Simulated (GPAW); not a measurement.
**CO/Pd(111): work function by functional and basis**

Aim: the work function of both faces of CO/Pd(111), and its spread over functionals and bases.

Calculated with GPAW 26.7.0; GPAW, PAW setups; slab in vacuum, relaxation, in the first sound run; inputs show where later runs differ.

## 1. Starting point

The cell holds 6 atoms: 4 Pd, 1 C and 1 O. Cell: a = 2.751 Å, b = 2.751 Å, c = 23.347 Å, α = 90.0°, β = 90.0°, γ = 60.0°. Vacuum lies along c.

## 2. Relaxation

The atoms are relaxed first, since the surface dipole, and with it the work function, follows the positions of the outer layers. The lowest 2 atoms are held at bulk positions and keep their forces.

File run.py:

```python
import json
import numpy as np
from ase import Atoms
from ase.constraints import FixAtoms
from ase.optimize import BFGS
from gpaw import GPAW, PW

slab = Atoms(
    ['Pd', 'Pd', 'Pd', 'Pd', 'C', 'O'],
    positions=[
        [0.00000, 0.00000, 7.00000],
        [1.37532, 0.79404, 9.24589],
        [2.75065, 1.58809, 11.49179],
        [0.00000, 0.00000, 13.73768],
        [1.37532, 0.79404, 15.18698],
        [1.37532, 0.79404, 16.34698]],
    cell=[[2.75065, 0.0, 0.0], [1.37532, 2.38213, 0.0], [0.0, 0.0, 23.34698]],
    pbc=[True, True, False])

slab.calc = GPAW(mode=PW(500), xc='PBE', kpts={'size': (13, 13, 1), 'gamma': True},
                 occupations={'name': 'fermi-dirac', 'width': 0.1}, nbands='160%',
                 convergence={'density': 1e-05}, maxiter=200,
                 poissonsolver={'dipolelayer': 'xy'},
                 symmetry={'tolerance': 1e-3, 'extra_ids': [1, 1, 0, 0, 0, 0]}, txt='slab.txt')
result = {}
slab.set_constraint(FixAtoms([0, 1]))
path = []
opt = BFGS(slab, maxstep=0.2)
opt.attach(lambda: path.append((slab.get_potential_energy(), slab.positions.tolist(), slab.get_forces().tolist())))
result['relaxed'] = bool(opt.run(fmax=0.03, steps=40))
result['path'] = path
energy = slab.get_potential_energy()
fermi = slab.calc.get_fermi_level()
v = slab.calc.get_electrostatic_potential().mean((0, 1)) - fermi
n = slab.calc.get_pseudo_density().mean((0, 1))
L = slab.cell[2, 2]
z = np.arange(len(v)) * L / len(v)
low, high = slab.positions[:, 2].min(), slab.positions[:, 2].max()
below, above = np.interp([low - 4.8, high + 4.8], z, v)
slopes = [np.interp(x, z, np.gradient(v, z)) for x in (low - 4.8, high + 4.8)]
eps = np.array([[slab.calc.get_eigenvalues(k, s) for k in range(len(slab.calc.get_ibz_k_points()))]
                for s in range(slab.calc.get_number_of_spins())]) - fermi
top, bottom = eps[eps < 0].max(), eps[eps > 0].min()
dipole = slab.get_dipole_moment()[2]
print(f'energy {energy:.4f} eV, Fermi level {fermi:.4f} eV, dipole {dipole:.5f} e A')
print(f'potential 4.8 A off the faces, from the Fermi level: lower {below:.4f} eV, upper {above:.4f} eV')
print(f'slope of the potential there: lower {slopes[0]:.5f}, upper {slopes[1]:.5f} eV/A')
print(f'nearest levels on the mesh: {top:.4f} and {bottom:.4f} eV')
print('magnetic moment', round(slab.get_magnetic_moment(), 3))
result.update(energy=energy, fermi=fermi, dipole=dipole, below=below, above=above, slopes=slopes, edges=[top, bottom],
              z=z.tolist(), v=v.tolist(), n=n.tolist(), positions=slab.positions.tolist(),
              forces=slab.get_forces(apply_constraint=False).tolist(), moments=slab.get_magnetic_moments().tolist())
json.dump(result, open('result.json', 'w'))
```

Command:

```console
> OMP_NUM_THREADS=1 OPENBLAS_NUM_THREADS=1 python run.py
```

Log:

```text
Step          Energy          fmax
BFGS:    0      -29.864415        0.999965
BFGS:    1      -29.871947        1.381497
BFGS:    2      -29.892226        0.438521
BFGS:    3      -29.898800        0.290817
BFGS:    4      -29.900394        0.292126
BFGS:    5      -29.908727        0.286353
BFGS:    6      -29.918803        0.383175
BFGS:    7      -29.928163        0.395291
BFGS:    8      -29.934726        0.297848
BFGS:    9      -29.937435        0.180910
BFGS:   10      -29.938425        0.126658
BFGS:   11      -29.939727        0.121560
BFGS:   12      -29.940291        0.059413
BFGS:   13      -29.940463        0.021510
energy -29.8372 eV, Fermi level 1.3839 eV, dipole -0.04869 e A
potential 4.8 A off the faces, from the Fermi level: lower 5.2400 eV, upper 6.5769 eV
slope of the potential there: lower -0.00059, upper 0.00027 eV/A
nearest levels on the mesh: -0.0030 and 0.0091 eV
magnetic moment 0.0
```

Elapsed: 33 min, on 1 thread of Arm Neoverse V2, shared host; peak memory 0.28 GiB.

Relaxation path:

```
step  energy less that of the first step (eV)  largest force (eV/Å)
   1                                   0.0000                1.0000
   2                                  -0.0077                1.3815
   3                                  -0.0278                0.4385
   4                                  -0.0343                0.2908
   5                                  -0.0358                0.2921
   6                                  -0.0438                0.2864
   7                                  -0.0535                0.3832
   8                                  -0.0626                0.3953
   9                                  -0.0691                0.2978
  10                                  -0.0719                0.1809
  11                                  -0.0730                0.1267
  12                                  -0.0745                0.1216
  13                                  -0.0753                0.0594
  14                                  -0.0755                0.0215
```

The atoms that moved most (Å):

```
atom     dx     dy     dz  length
 Pd4  0.000  0.000  0.209   0.209
  O6  0.000  0.000  0.180   0.180
  C5  0.000  0.000  0.173   0.173
 Pd3  0.000  0.000  0.060   0.060
```

The relaxed structure:

```xyz
6
Lattice="2.7506 0.0000 0.0000 1.3753 2.3821 0.0000 0.0000 0.0000 23.3470" Properties=species:S:1:pos:R:3
Pd    0.0000    0.0000    7.0000
Pd    1.3753    0.7940    9.2459
Pd    2.7506    1.5881   11.5514
Pd    0.0000    0.0000   13.9463
C     1.3753    0.7940   15.3596
O     1.3753    0.7940   16.5268
```

This step gave:

| Quantity | Value |
| --- | --- |
| dipole along the normal | -0.04869 e·Å |
| levels nearest the Fermi level on the mesh | -0.003042, 0.009073 eV from the Fermi level |
| upper work function | 6.577 eV |
| lower work function | 5.240 eV |

The electrostatic potential energy of an electron (without an applied field's), less the Fermi level, planar mean oscillates, so the rows of the table below give means over windows of 2.19 Å about each position, cut where the curve ends. Its maxima inside the range that stand out by 2 % of the span (Å: eV): 8.1: 0.846, 10.4: 1.07, 12.7: 1.17, 14.8: -5.89, 16.0: -2.09. Its minima: 7.0: -23.1, 9.2: -23.3, 11.6: -23.2, 13.9: -24.5, 15.3: -14.4, 16.5: -11.0.

Electrostatic potential energy of an electron (without an applied field's), less the Fermi level, planar mean against z; means over each step:

```
z (Å)  electrostatic potential energy of an electron (without an applied field's), less the Fermi level, planar mean (eV)
 1.09                                                                                                                5.30
 3.29                                                                                                                5.23
 5.48                                                                                                                2.22
 7.67                                                                                                               -9.29
 9.86                                                                                                               -9.20
12.05                                                                                                               -9.27
14.24                                                                                                               -13.3
16.43                                                                                                               -3.82
18.62                                                                                                                6.52
20.81                                                                                                                6.58
23.00                                                                                                                6.52
```

The pseudo valence density, planar mean oscillates, so the rows of the table below give means over windows of 2.43 Å about each position, cut where the curve ends. Its maxima inside the range that stand out by 2 % of the span (Å: e/Å³): 6.9: 2.64, 9.3: 2.63, 11.6: 2.75, 14.0: 2.72, 16.6: 0.992. Its minima: 8.2: 0.272, 10.5: 0.245, 12.7: 0.218, 15.5: 0.469.

Pseudo valence density, planar mean against z; means over each step:

z (Å), pseudo valence density, planar mean (e/Å³) and a bar:
```
     1.22       0.00 
     3.65       0.00 
     6.08       0.78 #####################
     8.51       1.11 ##############################
    10.94       1.05 ############################
    13.37       1.03 ############################
    15.80       0.64 #################
    18.23       0.04 #
    20.66       0.00
```

The relaxation lowered the energy of the cell by 0.0755 eV (energies extrapolated to zero smearing; the optimiser's log prints free energies). The largest force left on a free atom is 0.022 eV/Å.

## 3. Plane waves, PBE

With the geometry fixed, the planar mean of the potential gives the vacuum level on each side.

This step: GPAW, PAW setups; slab in vacuum (GPAW 26.7.0).

run.py: that of step 2 with these lines changed.

```diff
@@ -3,4 +3,2 @@
 from ase import Atoms
-from ase.constraints import FixAtoms
-from ase.optimize import BFGS
 from gpaw import GPAW, PW
@@ -12,6 +10,6 @@
         [1.37532, 0.79404, 9.24589],
-        [2.75065, 1.58809, 11.49179],
-        [0.00000, 0.00000, 13.73768],
-        [1.37532, 0.79404, 15.18698],
-        [1.37532, 0.79404, 16.34698]],
+        [2.75065, 1.58809, 11.55143],
+        [-0.00000, 0.00000, 13.94630],
+        [1.37532, 0.79404, 15.35961],
+        [1.37532, 0.79404, 16.52684]],
     cell=[[2.75065, 0.0, 0.0], [1.37532, 2.38213, 0.0], [0.0, 0.0, 23.34698]],
@@ -23,10 +21,4 @@
                  poissonsolver={'dipolelayer': 'xy'},
-                 symmetry={'tolerance': 1e-3, 'extra_ids': [1, 1, 0, 0, 0, 0]}, txt='slab.txt')
+                 symmetry={'tolerance': 1e-3}, txt='slab.txt')
 result = {}
-slab.set_constraint(FixAtoms([0, 1]))
-path = []
-opt = BFGS(slab, maxstep=0.2)
-opt.attach(lambda: path.append((slab.get_potential_energy(), slab.positions.tolist(), slab.get_forces().tolist())))
-result['relaxed'] = bool(opt.run(fmax=0.03, steps=40))
-result['path'] = path
 energy = slab.get_potential_energy()
```

Log:

```text
energy -29.8372 eV, Fermi level 1.3839 eV, dipole -0.04879 e A
potential 4.8 A off the faces, from the Fermi level: lower 5.2403 eV, upper 6.5768 eV
slope of the potential there: lower -0.00058, upper 0.00026 eV/A
nearest levels on the mesh: -0.0030 and 0.0091 eV
magnetic moment 0.0
```

Elapsed: 4.9 min, on 1 thread; peak memory 0.28 GiB.

Numbers from this step:

- dipole along the normal: -0.04879 e·Å
- levels nearest the Fermi level on the mesh: -0.003033, 0.009074 eV from the Fermi level

The electrostatic potential energy of an electron (without an applied field's), less the Fermi level, planar mean oscillates, so the rows of the table below give means over windows of 2.19 Å about each position, cut where the curve ends. Its maxima inside the range that stand out by 2 % of the span (Å: eV): 8.1: 0.846, 10.4: 1.07, 12.7: 1.17, 14.8: -5.89, 16.0: -2.09. Its minima: 7.0: -23.1, 9.2: -23.3, 11.6: -23.2, 13.9: -24.5, 15.3: -14.4, 16.5: -11.0.

The electrostatic potential energy of an electron (without an applied field's), less the Fermi level, planar mean by z; means over each step:

z (Å), electrostatic potential energy of an electron (without an applied field's), less the Fermi level, planar mean (eV) and a bar from the least value:
```
     1.09        5.3 ############################
     3.29        5.2 ############################
     5.48        2.2 #######################
     7.67       -9.3 ######
     9.86       -9.2 ######
    12.05       -9.3 ######
    14.24      -13.3 
    16.43       -3.8 ##############
    18.62        6.5 ##############################
    20.81        6.6 ##############################
    23.00        6.5 ##############################
```

The pseudo valence density, planar mean oscillates, so the rows of the table below give means over windows of 2.43 Å about each position, cut where the curve ends. Its maxima inside the range that stand out by 2 % of the span (Å: e/Å³): 6.9: 2.64, 9.3: 2.63, 11.6: 2.75, 14.0: 2.72, 16.6: 0.992. Its minima: 8.2: 0.272, 10.5: 0.245, 12.7: 0.218, 15.5: 0.469.

The pseudo valence density, planar mean by z; means over each step:

```
z (Å)  pseudo valence density, planar mean (e/Å³)
 1.22                                           0
 3.65                                     0.00103
 6.08                                       0.778
 8.51                                        1.11
10.94                                        1.05
13.37                                        1.03
15.80                                       0.644
18.23                                      0.0443
20.66                                      2.8e-6
```

Force by atom:

```
atom  x (eV/Å)  y (eV/Å)  z (eV/Å)   size
 Pd1     0.000     0.000    -0.364  0.364
 Pd2     0.000     0.000     0.326  0.326
 Pd3     0.000     0.000    -0.014  0.014
 Pd4     0.000     0.000     0.007  0.007
  C5     0.000     0.000     0.000  0.000
  O6     0.000     0.000     0.020  0.020
```

The potential is flat to 5.8e-4 eV/Å where it is read, so the vacuum is wide enough.

## 4. Self-consistent run: xc = "RPBE"

The same geometry under RPBE, to see how far the functional moves the levels against the vacuum.

run.py: that of step 3 with these lines changed.

```diff
@@ -17,3 +17,3 @@
 
-slab.calc = GPAW(mode=PW(500), xc='PBE', kpts={'size': (13, 13, 1), 'gamma': True},
+slab.calc = GPAW(mode=PW(500), xc='RPBE', kpts={'size': (13, 13, 1), 'gamma': True},
                  occupations={'name': 'fermi-dirac', 'width': 0.1}, nbands='160%',
```

Log:

```text
energy -26.6251 eV, Fermi level 1.5243 eV, dipole -0.04989 e A
potential 4.8 A off the faces, from the Fermi level: lower 5.0503 eV, upper 6.4171 eV
slope of the potential there: lower -0.00065, upper 0.00031 eV/A
nearest levels on the mesh: -0.0048 and 0.0034 eV
magnetic moment 0.0
```

It took 4 min on 1 thread; peak memory 0.28 GiB.

Numbers from this step:

- dipole along the normal: -0.04989 e·Å
- levels nearest the Fermi level on the mesh: -0.004830, 0.003429 eV from the Fermi level
- upper work function: 6.417 eV
- lower work function: 5.050 eV

The electrostatic potential energy of an electron (without an applied field's), less the Fermi level, planar mean oscillates, so the rows of the table below give means over windows of 2.19 Å about each position, cut where the curve ends. Its maxima inside the range that stand out by 2 % of the span (Å: eV): 8.1: 0.717, 10.4: 0.935, 12.7: 1.04, 14.8: -6.00, 16.0: -2.23. Its minima: 7.0: -23.2, 9.2: -23.3, 11.6: -23.2, 13.9: -24.5, 15.3: -14.6, 16.5: -11.2.

The electrostatic potential energy of an electron (without an applied field's), less the Fermi level, planar mean by z; means over each step:

```
z (Å)  electrostatic potential energy of an electron (without an applied field's), less the Fermi level, planar mean (eV)
 1.09                                                                                                                5.11
 3.29                                                                                                                5.04
 5.48                                                                                                                2.05
 7.67                                                                                                               -9.39
 9.86                                                                                                               -9.29
12.05                                                                                                               -9.36
14.24                                                                                                               -13.4
16.43                                                                                                               -3.97
18.62                                                                                                                6.36
20.81                                                                                                                6.42
23.00                                                                                                                6.36
```

The pseudo valence density, planar mean oscillates, so the rows of the table below give means over windows of 2.43 Å about each position, cut where the curve ends. Its maxima inside the range that stand out by 2 % of the span (Å: e/Å³): 6.9: 2.64, 9.3: 2.63, 11.6: 2.76, 14.0: 2.72, 16.6: 0.991. Its minima: 8.2: 0.271, 10.5: 0.244, 12.7: 0.217, 15.5: 0.468.

Table of pseudo valence density, planar mean by z; means over each step:

```
z (Å)  pseudo valence density, planar mean (e/Å³)
 1.22                                           0
 3.65                                     0.00103
 6.08                                       0.778
 8.51                                        1.11
10.94                                        1.05
13.37                                        1.03
15.80                                       0.644
18.23                                      0.0442
20.66                                      3.1e-6
```

Force by atom:

```
atom  x (eV/Å)  y (eV/Å)  z (eV/Å)   size
 Pd1     0.000     0.000    -0.570  0.570
 Pd2     0.000     0.000     0.343  0.343
 Pd3     0.000     0.000     0.009  0.009
 Pd4     0.000     0.000    -0.100  0.100
  C5     0.000     0.000    -0.093  0.093
  O6     0.000     0.000     0.379  0.379
```

The upper face's work function is 6.417 eV, against 6.577 eV in the first plane-wave PBE run at this geometry.

[end of part 1 of 3]

[Logs are printed without paths, hosts, clocks, repeated set-up lines and the standing remarks that a program may print on its own settings, such as how far it seeks lower states.]

[Hosts, paths, dates, database ids (printed as entryN), source tags and the programs' standing remarks are cut or masked in the printed files.]
